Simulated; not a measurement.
## Hg2Ge (model cell, started as antifluorite): phonons and vibrational spectra

How does Hg2Ge (model cell, started as antifluorite) vibrate, and is this structure a minimum?

Calculated with an electronic-structure code; DFT LDA, scalar-relativistic, plane waves, PAW.

The structure was built from a prototype and need not be the compound's stable phase.

## 1. The structure

It takes space group Fm-3m (No. 225, cubic). The conventional cell has a = 6.695 Å, b = 6.695 Å, c = 6.695 Å, α = 90.00°, β = 90.00°, γ = 90.00°. Ge has 8 Hg at 2.90 Å nearest. Nearest to Hg lie 4 Ge at 2.90 Å. Farther neighbours are not listed.

As a file:

```cif
data_structure
_symmetry_space_group_name_H-M 'P 1'
_symmetry_Int_Tables_number 1
_cell_length_a 4.7344
_cell_length_b 4.7344
_cell_length_c 4.7344
_cell_angle_alpha 60.000
_cell_angle_beta 60.000
_cell_angle_gamma 60.000
_cell_volume 75.04
loop_
_atom_site_label
_atom_site_type_symbol
_atom_site_fract_x
_atom_site_fract_y
_atom_site_fract_z
_atom_site_occupancy
Ge1 Ge 0.00000 0.00000 0.00000 1
Hg2 Hg 0.25000 0.25000 0.25000 1
Hg3 Hg 0.75000 0.75000 0.75000 1
```

## 2. Bringing the structure to rest

Harmonic phonons are second derivatives at a point where the forces vanish, and they are wanted at zero stress, so atoms and cell are relaxed first.

input.yaml

```yaml
crystal:
  lattice:
    - [0.0, 3.34771, 3.34771]
    - [3.34771, 0.0, 3.34771]
    - [3.34771, 3.34771, 0.0]
  atoms:
    - { symbol: Ge, position: [0.0, 0.0, 0.0] }
    - { symbol: Hg, position: [0.25, 0.25, 0.25] }
    - { symbol: Hg, position: [0.75, 0.75, 0.75] }
kpoints:
  mp_grid: { grid: [10, 10, 10] }
hamiltonian:
  xc: lda
scf:
  occupations: { method: gaussian, width: 0.1 }
output:
  forces: true
  stress: true
  eigenvalues: true
  write_density: true
  write_potential: true
  elf: true
  volumetric_format: npy
relax:
  adjacent_minimum: "off"
  f_tol: 0.005
  max_steps: 80
  cell: { stress_tol: 0.05 }
```

Started as:

```bash
$ dft run input.yaml --threads 4 --pin off --max-ram 7168MiB --backend cpu --events-out ev --progress --plain --runs-dir out
```

Numbers of over 12 decimals in the logs are rounded to 6 here.

The program printed:

```text
Engine: dft, aarch64-unknown-linux-gnu
Pseudopotentials: kind: paw
Pseudopotential: Ge, paw, valence charge 14, recommended cutoff 420 eV (normal), Ge.paw
Pseudopotential: Hg, paw, valence charge 20, recommended cutoff 420 eV (normal), Hg.paw
Functional definition: SPW92
  exchange = slater_x
  correlation = pw_c
Crystal: 3 atoms, lattice volume = 75.037 Å³
Basis set: ecut = 420 eV, 1459 PW (Γ)
Bands: 33, of which v1, the nominal top of the filled ones, is band 27 counted from 1 (26 counted from 0)
Symmetry: 48 space group operations
Space group: Fm-3m (ITA 225), of the structure as read, at distance tolerance 4.2e-5 Å
k-points: 47 of 1000
Non-local potential: Ge, projectors of the file, l = 0: 2, l = 1: 2, l = 2: 3, l = 3: 1
Non-local potential: Hg, projectors of the file, l = 0: 3, l = 1: 2, l = 2: 2, l = 3: 1
PAW form: soft (Blöchl's): semilocal exchange-correlation on the pseudo side does not see the compensation charge
PAW frozen core: Ge, regenerated for the run's functional, and the local potential with it (the file was generated under x = pbe(κ = 0.804, μ = 0.219515), c = pbe(β = 0.066725))
PAW frozen core: Hg, regenerated for the run's functional, and the local potential with it (the file was generated under x = pbe(κ = 0.804, μ = 0.219515), c = pbe(β = 0.066725))
PAW one-centre angular grid: Ge, 590 points (default); XC on 64 Gauss nodes
PAW one-centre angular grid: Hg, 590 points (default); XC on 64 Gauss nodes
Initial density: superposition of atomic densities (neutral atoms: chi_scale 0, normalization atom), corrected by the library's trained network
Initial wavefunctions: pseudopotential atomic-orbital guess
Functional: x = slater, c = lda
SCF iter   1: F=—  HF=-31259.988817 eV  |F-HF|=—  |Δ(HF+E_count)|=         —  Δρ=4.75e-3  dr2=1.21e-2  ethr=1.77e-3  ⟨swp⟩=5.5  Hψ=5655  notcnv=0  defer=5
preconditioner: auto → none  [insulator: Δε(μ)=0.134 eV  Ē_g=15.405 eV  σ=0.100 eV  W_gap=0.52  n_scr=14 (ndim 8)  ℏωp=26.4 eV  f_vac=0.086  D(μ)=0.95/eV (n_scr^D=0)  ε∞_Penn≈3.9]
SCF iter   2: F=—  HF=-31259.985702 eV  |F-HF|=—  |Δ(HF+E_count)|=   3.12e-3  Δρ=1.91e-3  dr2=1.06e-3  ethr=2.24e-5  ⟨swp⟩=2.1  Hψ=2811  notcnv=0  defer=5
SCF iter   3: F=—  HF=-31259.985441 eV  |F-HF|=—  |Δ(HF+E_count)|=   2.61e-4  Δρ=8.79e-4  dr2=1.83e-4  ethr=1.96e-6  ⟨swp⟩=2.7  Hψ=2987  notcnv=0  defer=5
SCF iter   4: F=—  HF=-31259.985427 eV  |F-HF|=—  |Δ(HF+E_count)|=   1.44e-5  Δρ=3.88e-4  dr2=6.44e-5  ethr=3.39e-7  ⟨swp⟩=2.1  Hψ=2377  notcnv=0  defer=5
SCF iter   5: F=—  HF=-31259.985394 eV  |F-HF|=—  |Δ(HF+E_count)|=   3.23e-5  Δρ=8.17e-5  dr2=2.27e-6  ethr=1.19e-7  ⟨swp⟩=2.0  Hψ=2376  notcnv=0  defer=5
SCF iter   6: F=-31259.985394 eV  HF=-31259.985394 eV  |F-HF|=3.53e-9  |Δ(HF+E_count)|=   3.16e-7  Δρ=1.01e-5  dr2=3.11e-8  ethr=1.85e-10  ⟨swp⟩=10.3  Hψ=10318  notcnv=0
SCF 1 converged in 6 iterations: F = -31259.985394 eV  dr2 = 3.11e-8
  greatest PAW one-centre occupation: 1.000 electrons in one spin orbital (limit 2), on the Hg atom at site 2 (counted from 0), in its partial waves of l = 0
relax step   1: F+E_penalty+E_count = -31259.98539384 eV  Δ(F+E_penalty+E_count) = +0.000e0 eV  max|allowed force component| = 5.011e-18 eV/Å  Δτ_max = 0.0000 Å  P = -4.504 GPa  Ω = 75.037 Å³  (6 SCF iters, dr2 threshold 1.00e-7 eV, accepted)
Crystal: 3 atoms, lattice volume = 66.801 Å³
Basis set: ecut = 420 eV, 1291 PW (Γ)
Initial density: handed on by an earlier stage of this run
Initial wavefunctions: those handed on with the density
iter 1 solved again at ethr=1.05e-4 eV; its pass at ethr=3.10e-3 eV (dr2=5.66e-2 eV) is discarded
SCF iter   1: F=—  HF=-31260.103069 eV  |F-HF|=—  |Δ(HF+E_count)|=         —  Δρ=6.85e-3  dr2=5.92e-2  ethr=1.05e-4  ⟨swp⟩=1.0  Hψ=7196  notcnv=0
preconditioner: auto → Kerker (q_TF=auto, 2.633 Å⁻¹)  [metal: Δε(μ)=0.080 eV  Ē_g=16.048 eV  σ=0.100 eV  W_gap=0.43  n_scr=14 (ndim 8)  ℏωp=28.0 eV  f_vac=0.063  D(μ)=0.92/eV (n_scr^D=0)]
SCF iter   2: F=—  HF=-31260.089654 eV  |F-HF|=—  |Δ(HF+E_count)|=   1.34e-2  Δρ=3.59e-3  dr2=1.79e-2  ethr=1.05e-4  ⟨swp⟩=1.0  Hψ=1551  notcnv=0
SCF iter   3: F=—  HF=-31260.083951 eV  |F-HF|=—  |Δ(HF+E_count)|=   5.70e-3  Δρ=1.00e-3  dr2=8.61e-4  ethr=3.31e-5  ⟨swp⟩=2.0  Hψ=2102  notcnv=0
SCF iter   4: F=—  HF=-31260.083799 eV  |F-HF|=—  |Δ(HF+E_count)|=   1.53e-4  Δρ=3.37e-4  dr2=6.86e-5  ethr=1.60e-6  ⟨swp⟩=2.0  Hψ=2612  notcnv=0
SCF iter   5: F=—  HF=-31260.083718 eV  |F-HF|=—  |Δ(HF+E_count)|=   8.06e-5  Δρ=1.29e-4  dr2=2.36e-5  ethr=1.27e-7  ⟨swp⟩=2.0  Hψ=2401  notcnv=0
SCF iter   6: F=—  HF=-31260.083716 eV  |F-HF|=—  |Δ(HF+E_count)|=   1.69e-6  Δρ=5.39e-5  dr2=4.48e-6  ethr=4.38e-8  ⟨swp⟩=2.0  Hψ=2331  notcnv=0
SCF iter   7: F=-31260.083717 eV  HF=-31260.083717 eV  |F-HF|=4.78e-8  |Δ(HF+E_count)|=   1.72e-7  Δρ=1.53e-5  dr2=2.83e-7  ethr=5.56e-10  ⟨swp⟩=8.5  Hψ=10054  notcnv=0
SCF 2 converged in 7 iterations: F = -31260.083717 eV  dr2 = 2.83e-7
relax step   2: F+E_penalty+E_count = -31260.08371671 eV  Δ(F+E_penalty+E_count) = -9.832e-2 eV  max|allowed force component| = 6.515e-17 eV/Å  Δτ_max = 0.0000 Å  P = +1.530 GPa  Ω = 66.801 Å³  energy of the carried Pulay correction = +1.633e-3 eV  (7 SCF iters, dr2 threshold 3.00e-7 eV, accepted)
Crystal: 3 atoms, lattice volume = 68.712 Å³
Basis set: ecut = 420 eV, 1363 PW (Γ)
iter 1 solved again at ethr=7.21e-6 eV; its pass at ethr=3.10e-3 eV (dr2=3.90e-3 eV) is discarded
SCF iter   1: F=—  HF=-31260.091525 eV  |F-HF|=—  |Δ(HF+E_count)|=         —  Δρ=1.76e-3  dr2=4.13e-3  ethr=7.21e-6  ⟨swp⟩=1.1  Hψ=7051  notcnv=0
preconditioner: auto → Kerker (q_TF=auto, 2.621 Å⁻¹)  [metal: Δε(μ)=0.007 eV  Ē_g=15.936 eV  σ=0.100 eV  W_gap=0.04  n_scr=14 (ndim 8)  ℏωp=27.6 eV  f_vac=0.074  D(μ)=0.94/eV (n_scr^D=0)]
SCF iter   2: F=—  HF=-31260.090593 eV  |F-HF|=—  |Δ(HF+E_count)|=   9.32e-4  Δρ=9.36e-4  dr2=1.28e-3  ethr=7.21e-6  ⟨swp⟩=1.0  Hψ=1551  notcnv=0
SCF iter   3: F=—  HF=-31260.090190 eV  |F-HF|=—  |Δ(HF+E_count)|=   4.04e-4  Δρ=2.67e-4  dr2=5.72e-5  ethr=2.37e-6  ⟨swp⟩=2.0  Hψ=2107  notcnv=0
SCF iter   4: F=—  HF=-31260.090187 eV  |F-HF|=—  |Δ(HF+E_count)|=   2.59e-6  Δρ=9.12e-5  dr2=5.12e-6  ethr=1.06e-7  ⟨swp⟩=2.0  Hψ=2446  notcnv=0
SCF iter   5: F=—  HF=-31260.090180 eV  |F-HF|=—  |Δ(HF+E_count)|=   6.94e-6  Δρ=3.38e-5  dr2=1.63e-6  ethr=9.47e-9  ⟨swp⟩=2.0  Hψ=2431  notcnv=0
SCF iter   6: F=—  HF=-31260.090180 eV  |F-HF|=—  |Δ(HF+E_count)|=   7.30e-8  Δρ=1.35e-5  dr2=3.16e-7  ethr=3.01e-9  ⟨swp⟩=2.3  Hψ=1892  notcnv=0
SCF iter   7: F=-31260.090180 eV  HF=-31260.090180 eV  |F-HF|=3.40e-9  |Δ(HF+E_count)|=   9.36e-9  Δρ=4.38e-6  dr2=1.95e-8  ethr=5.56e-10  ⟨swp⟩=7.9  Hψ=8307  notcnv=0
SCF 3 converged in 7 iterations: F = -31260.090180 eV  dr2 = 1.95e-8
relax step   3: F+E_penalty+E_count = -31260.09018002 eV  Δ(F+E_penalty+E_count) = -6.463e-3 eV  max|allowed force component| = 3.200e-17 eV/Å  Δτ_max = 0.0000 Å  P = -0.323 GPa  Ω = 68.712 Å³  energy of the carried Pulay correction = +1.237e-3 eV  (7 SCF iters, dr2 threshold 3.00e-7 eV, accepted)
[...]
relax step   4: F+E_penalty+E_count = -31260.09061252 eV  Δ(F+E_penalty+E_count) = -4.325e-4 eV  max|allowed force component| = 4.664e-17 eV/Å  Δτ_max = 0.0000 Å  P = -0.017 GPa  Ω = 68.372 Å³  energy of the carried Pulay correction = +1.307e-3 eV  (5 SCF iters, dr2 threshold 2.60e-7 eV, accepted)
Initial wavefunctions: pseudopotential atomic-orbital guess (no wavefunctions were taken with the density)
iter 1 solved again at ethr=1.88e-8 eV; its pass at ethr=3.10e-3 eV (dr2=1.02e-5 eV) is discarded
SCF iter   1: F=—  HF=-31260.089111 eV  |F-HF|=—  |Δ(HF+E_count)|=         —  Δρ=1.76e-4  dr2=3.38e-6  ethr=1.88e-8  ⟨swp⟩=3.9  Hψ=9653  notcnv=0
preconditioner: auto → Kerker (q_TF=auto, 2.623 Å⁻¹)  [metal: Δε(μ)=0.040 eV  Ē_g=15.954 eV  σ=0.100 eV  W_gap=0.22  n_scr=14 (ndim 8)  ℏωp=27.7 eV  f_vac=0.072  D(μ)=0.94/eV (n_scr^D=0)]
SCF iter   2: F=—  HF=-31260.089111 eV  |F-HF|=—  |Δ(HF+E_count)|=   4.86e-8  Δρ=9.41e-5  dr2=1.07e-6  ethr=6.26e-9  ⟨swp⟩=2.3  Hψ=2722  notcnv=0
SCF iter   3: F=—  HF=-31260.089111 eV  |F-HF|=—  |Δ(HF+E_count)|=   7.92e-8  Δρ=2.74e-5  dr2=1.24e-7  ethr=1.99e-9  ⟨swp⟩=2.8  Hψ=2875  notcnv=0
SCF iter   4: F=—  HF=-31260.089111 eV  |F-HF|=—  |Δ(HF+E_count)|=   4.46e-8  Δρ=4.25e-6  dr2=1.02e-8  ethr=2.29e-10  ⟨swp⟩=2.0  Hψ=1870  notcnv=0
SCF iter   5: F=—  HF=-31260.089111 eV  |F-HF|=—  |Δ(HF+E_count)|=   2.39e-9  Δρ=1.61e-6  dr2=1.86e-9  ethr=1.89e-11  ⟨swp⟩=2.0  Hψ=2391  notcnv=0
SCF iter   6: F=—  HF=-31260.089111 eV  |F-HF|=—  |Δ(HF+E_count)|=  5.38e-10  Δρ=4.81e-7  dr2=2.88e-10  ethr=3.44e-12  ⟨swp⟩=2.0  Hψ=2433  notcnv=0
SCF iter   7: F=—  HF=-31260.089111 eV  |F-HF|=—  |Δ(HF+E_count)|=  4.37e-11  Δρ=1.78e-7  dr2=4.71e-11  ethr=1.00e-12  ⟨swp⟩=1.1  Hψ=1557  notcnv=0
SCF iter   8: F=-31260.089111 eV  HF=-31260.089111 eV  |F-HF|=3.64e-12  |Δ(HF+E_count)|=  1.82e-11  Δρ=6.62e-8  dr2=4.23e-12  ethr=1.00e-12  ⟨swp⟩=5.1  Hψ=5872  notcnv=0
SCF 5 converged in 8 iterations: F = -31260.089111 eV  dr2 = 4.23e-12
relax step   5: F+E_penalty+E_count = -31260.08911060 eV  Δ(F+E_penalty+E_count) = +1.502e-3 eV  max|allowed force component| = 3.200e-17 eV/Å  Δτ_max = 0.0000 Å  P = -0.010 GPa  Ω = 68.372 Å³  stress off target by 1.03e-2 GPa  SCF on the basis re-selected at this cell (its energy is not comparable with the rows above)  (8 SCF iters)
basis re-selected at this cell: Δ(F+E_penalty+E_count) = +1.502e-3 eV, ΔP = +0.007 GPa vs the last step (what re-selecting the basis moved, of the pressure what is left beyond the Pulay correction that the steps carried, after the strain that the cell walked since its last selection, with what the two solves' SCF thresholds leave and, on support functions, any second-order correction that the steps lacked; it is no m [...]
SCF converged after 8 iterations
Free energy (F): -31260.089111 eV
Harris-Foulkes:  -31260.089111 eV  (|F-HF|=3.64e-12)
Internal energy: -31260.084406 eV  (E = F + TS)
E sigma→0 (E₀):  -31260.086759 eV
Entropy (-TS):   -0.004704 eV (-1.568 meV/atom)
Fermi energy:    13.032832 eV
--- Per-component energies (eV) ---
  E_band       = -956.450554
  E_kinetic    = 1321.417951
  E_local      = -7684.387725  (includes V_loc(G=0)·N_el)
  E_nonlocal   = 578.094297
  E_hartree    = 3313.077511
  E_xc         = -514.596341
  E_vxc        = -590.956349  (∫ρ·V_xc dr)
  E_paw        = -21248.331486  (= ΣΔE_a)
  E_vpaw       = -1206.775498  (= ΣTr[D̂ρ^β])
  E_aug_tail   = 0.001944  (compensation charges beyond the density's cutoff)
  E_ewald      = -7028.421071
  E_core_change = 3.060512  (= ΣΔE_core)
  E_smearing   = -0.004704  (= −TS)
  E_closure    = -0.000000  (closes the sum)
  Σ components = -31260.089111   (vs F -31260.089111, Δ=0.00e0)
--- Forces (eV/Å), atoms counted from 1 ---
  atom   1  Ge     0.00000000    -0.00000000    -0.00000000
  atom   2  Hg    -0.00000000    -0.00000000    -0.00000000
  atom   3  Hg     0.00000000     0.00000000     0.00000000
  max |Σ_I F_I| component: 1.85e-17 eV/Å
--- Stress (GPa, compression-positive) ---
       -0.010324       0.000000      -0.000000
        0.000000      -0.010324       0.000000
        0.000000       0.000000      -0.010324
  P = ⅓ Tr σ = -0.0103 GPa (-0.103 kbar)
--- Band table (eV; the first three rows and the last of 47) ---
  k-point 0: bands = [... 23 lower, 6.8172, 11.6937, 14.1300, 14.4405, 14.4405, 14.4405, 15.2142, 15.2142, ... 2 higher]
  k-point 1: bands = [... 23 lower, 6.7569, 11.4056, 12.8941, 14.1156, 14.1156, 14.6593, 15.6191, 15.6191, ... 2 higher]
  k-point 2: bands = [... 23 lower, 6.5887, 10.3235, 11.9466, 13.6937, 13.6937, 15.4853, 16.1946, 16.1946, ... 2 higher]
  k-point 46: bands = [... 23 lower, 7.1010, 8.2731, 8.6677, 9.9306, 14.6765, 16.2478, 16.7408, 18.2394, ... 2 higher]
--- Relaxed structure (4 steps of the walk, 4 accepted, 1 SCFs on fresh bases) ---
  F+E_penalty+E_count = -31260.08911060 eV   max|allowed force component| = 3.200e-17 eV/Å   (the final SCF, on the basis selected at the relaxed cell)
  cell:  # Å, volume = 68.3716 Å³
    - [0, 3.245502, 3.245502]
    - [3.245502, 0, 3.245502]
    - [3.245502, 3.245502, 0]
  atoms:
    - { symbol: Ge, position: [0, 0, 0] }
    - { symbol: Hg, position: [0.25, 0.25, 0.25] }
    - { symbol: Hg, position: [0.750000, 0.750000, 0.750000] }
```

Wall time 19 s (4 threads of Arm Neoverse N1, shared host); peak memory 0.43 GiB; 63 s of CPU time.

The steps of the relaxation:

| step | energy less that of the first step (eV) | largest force component (eV/Å) | pressure (GPa) | volume (Å³) |
| --- | --- | --- | --- | --- |
| 1 | 0.0000 | 0.0000 | -4.50 | 75.04 |
| 2 | -0.0983 | 0.0000 | 1.53 | 66.80 |
| 3 | -0.1048 | 0.0000 | -0.32 | 68.71 |
| 4 | -0.1052 | 0.0000 | -0.02 | 68.37 |
| 5* | -0.1037 | 0.0000 | -0.01 | 68.37 |

Relaxation steps marked * repeat the geometry before them on a plane-wave basis chosen anew for their cell, so energy and pressure can jump there.

The run keeps the 48 symmetry operations that it works with, so distortions that break them were not tested.

| conventional cell, symmetrised | before | after | change |
| --- | --- | --- | --- |
| a (Å) | 6.695 | 6.491 | -3.1 % |
| b (Å) | 6.695 | 6.491 | -3.1 % |
| c (Å) | 6.695 | 6.491 | -3.1 % |
| volume (Å³/atom) | 25.01 | 22.79 | -8.9 % |

Final coordinates:

```xyz
3
Lattice="0.0000 3.2455 3.2455 3.2455 0.0000 3.2455 3.2455 3.2455 0.0000" Properties=species:S:1:pos:R:3 pbc="T T T"
Ge    0.0000    0.0000    0.0000
Hg    1.6228    1.6228    1.6228
Hg    4.8683    4.8683    4.8683
```

Numbers from this step:

| Property | Result |
| --- | --- |
| pressure | -0.01032 GPa |
| volume per atom | 22.79 Å³ |
| gap on the k-mesh | 0 eV |

ELF in the ac plane of a cell with a along [110], b along [-110] and c along [001] of the cube at fractional y = 0.000, with atoms of Ge and Hg within 0.2 Å of it. It is the smooth field of the valence electrons, not physical close to the nuclei.

Values, 10 rows by 16 columns, each cell a mean:
```
0.17 0.38 0.32 0.26 0.27 0.29 0.39 0.23 0.17 0.38 0.32 0.26 0.27 0.29 0.39 0.23
0.40 0.34 0.32 0.46 0.49 0.36 0.32 0.39 0.40 0.34 0.32 0.46 0.49 0.36 0.32 0.39
0.16 0.22 0.37 0.57 0.63 0.43 0.26 0.17 0.16 0.22 0.37 0.57 0.63 0.43 0.26 0.17
0.05 0.16 0.32 0.42 0.44 0.35 0.21 0.06 0.05 0.16 0.32 0.42 0.44 0.35 0.21 0.06
0.01 0.06 0.16 0.21 0.22 0.18 0.09 0.02 0.01 0.06 0.16 0.21 0.22 0.18 0.09 0.02
0.02 0.08 0.20 0.26 0.27 0.22 0.12 0.03 0.02 0.08 0.20 0.26 0.27 0.22 0.12 0.03
0.06 0.18 0.34 0.47 0.50 0.38 0.23 0.08 0.06 0.18 0.34 0.47 0.50 0.38 0.23 0.08
0.23 0.25 0.37 0.57 0.63 0.43 0.26 0.23 0.23 0.25 0.37 0.57 0.63 0.43 0.26 0.23
0.39 0.37 0.31 0.41 0.44 0.32 0.35 0.40 0.39 0.37 0.31 0.41 0.44 0.32 0.35 0.40
0.13 0.36 0.33 0.23 0.22 0.28 0.40 0.17 0.13 0.36 0.33 0.23 0.22 0.28 0.40 0.17
```
Columns run along a (9.2 Å), rows up along c (6.5 Å), edges of the conventional cell, whose origin can differ from the input's. Atoms in or near the plane, at fractional coordinates: Ge at (0.00, 0.00), Ge at (0.50, 0.00), Hg at (0.25, 0.25), Hg at (0.75, 0.25), Hg at (0.25, 0.75), Hg at (0.75, 0.75).

Valence density in the ac plane of a cell with a along [110], b along [-110] and c along [001] of the cube at fractional y = 0.000, with atoms of Ge and Hg within 0.2 Å of it. It is the smooth field of the valence electrons, not physical close to the nuclei.

Ten steps, logarithmic in the rise over the least value, from '0' (0 e/Å³) to '9' (38 e/Å³), each cell a mean:
```
85210000001378521000000137
42111222111234211122211123
11112455311111111245531111
00014677521000001467752100
00014687521000001468752100
00013566420000001356642000
00001344210000000134421000
00000111100000000011110000
00000000000000000000000000
00000000000000000000000000
00001222100000000122210000
00002455310000000245531000
00014677520000001467752000
00014687521000001468752100
00013566421000001356642100
21111344211122111134421112
64111111111256411111111125
96210000001489621000000148
```
Columns run along a (9.2 Å), rows up along c (6.5 Å), edges of the conventional cell, whose origin can differ from the input's. Atoms in or near the plane, at fractional coordinates: Ge at (0.00, 0.00), Ge at (0.50, 0.00), Hg at (0.25, 0.25), Hg at (0.75, 0.25), Hg at (0.25, 0.75), Hg at (0.75, 0.75).

Electrostatic potential energy in the ac plane of a cell with a along [110], b along [-110] and c along [001] of the cube at fractional y = 0.000, with atoms of Ge and Hg within 0.2 Å of it. With pseudopotentials it is smooth inside the atoms' cores, unlike the true potential.

Values in eV, 10 rows by 16 columns, each cell a mean:
```
-23  -4  12  10   9  12   4 -20 -23  -4  12  10   9  12   4 -20
  5  11   3 -24 -28  -5  11   7   5  11   3 -24 -28  -5  11   7
 16  14  -5 -33 -33 -17  12  16  16  14  -5 -33 -33 -17  12  16
 17  16   8 -15 -19   2  15  17  17  16   8 -15 -19   2  15  17
 17  17  15  13  13  15  17  17  17  17  15  13  13  15  17  17
 17  17  15  10   9  14  16  17  17  17  15  10   9  14  16  17
 17  15   4 -24 -27  -4  14  17  17  15   4 -24 -27  -4  14  17
 15  14  -5 -33 -33 -17  12  15  15  14  -5 -33 -33 -17  12  15
 -2   8   7 -15 -19   1  10   1  -2   8   7 -15 -19   1  10   1
-27  -7  12  13  12  13   1 -24 -27  -7  12  13  12  13   1 -24
```
Columns run along a (9.2 Å; values clipped at the 3rd and 97th percentile), rows up along c (6.5 Å), edges of the conventional cell, whose origin can differ from the input's. Atoms in or near the plane, at fractional coordinates: Ge at (0.00, 0.00), Ge at (0.50, 0.00), Hg at (0.25, 0.25), Hg at (0.75, 0.25), Hg at (0.25, 0.75), Hg at (0.75, 0.75).

In this step the volume went from 25.01 to 22.79 Å³/atom.

## 3. Bringing the structure to rest

The relaxation is repeated from its end on the same settings, as a check that it has come to rest.

input.yaml: that of step 2 with these lines changed.

```diff
@@ -2,5 +2,5 @@
   lattice:
-    - [0.0, 3.34771, 3.34771]
-    - [3.34771, 0.0, 3.34771]
-    - [3.34771, 3.34771, 0.0]
+    - [0.0, 3.2455022485, 3.2455022485]
+    - [3.2455022485, 0.0, 3.2455022485]
+    - [3.2455022485, 3.2455022485, 0.0]
   atoms:
```

The program printed:

```text
[...]
Crystal: 3 atoms, lattice volume = 68.372 Å³
Basis set: ecut = 420 eV, 1363 PW (Γ)
Bands: 33, of which v1, the nominal top of the filled ones, is band 27 counted from 1 (26 counted from 0)
Symmetry: 48 space group operations
[...]
k-points: 47 of 1000
[...]
--- Relaxed structure (1 steps of the walk, 1 accepted, 1 SCFs on fresh bases) ---
[...]
cell:  # Å, volume = 68.3716 Å³
    - [0.0, 3.2455022485, 3.2455022485]
    - [3.2455022485, 0.0, 3.2455022485]
    - [3.2455022485, 3.2455022485, 0.0]
  atoms:
    - { symbol: Ge, position: [0.0, 0.0, 0.0] }
    - { symbol: Hg, position: [0.250000, 0.250000, 0.250000] }
    - { symbol: Hg, position: [0.750000, 0.750000, 0.750000] }
[key lines of the parts left out:]
SCF converged after 4 iterations
Free energy (F): -31260.089111 eV
Fermi energy:    13.032834 eV
P = ⅓ Tr σ = -0.0103 GPa (-0.103 kbar)
```

It took 7.7 s on 4 threads; peak memory 0.42 GiB.

Little changed from the start: no atom moved by 0.005 Å and no cell edge by 0.1 %.

Numbers from this step:

```yaml
pressure: -0.01033 GPa
```

In this step the volume went from 22.79 to 22.79 Å³/atom.

(Part 1 of 3 ends here.)

[Logs are printed without paths, hosts, clocks, repeated set-up lines and the standing remarks that a program may print on its own settings, such as how far it seeks lower states.]

[Hosts, paths, dates, database ids (printed as entryN), source tags and the programs' standing remarks are cut or masked in the printed files.]
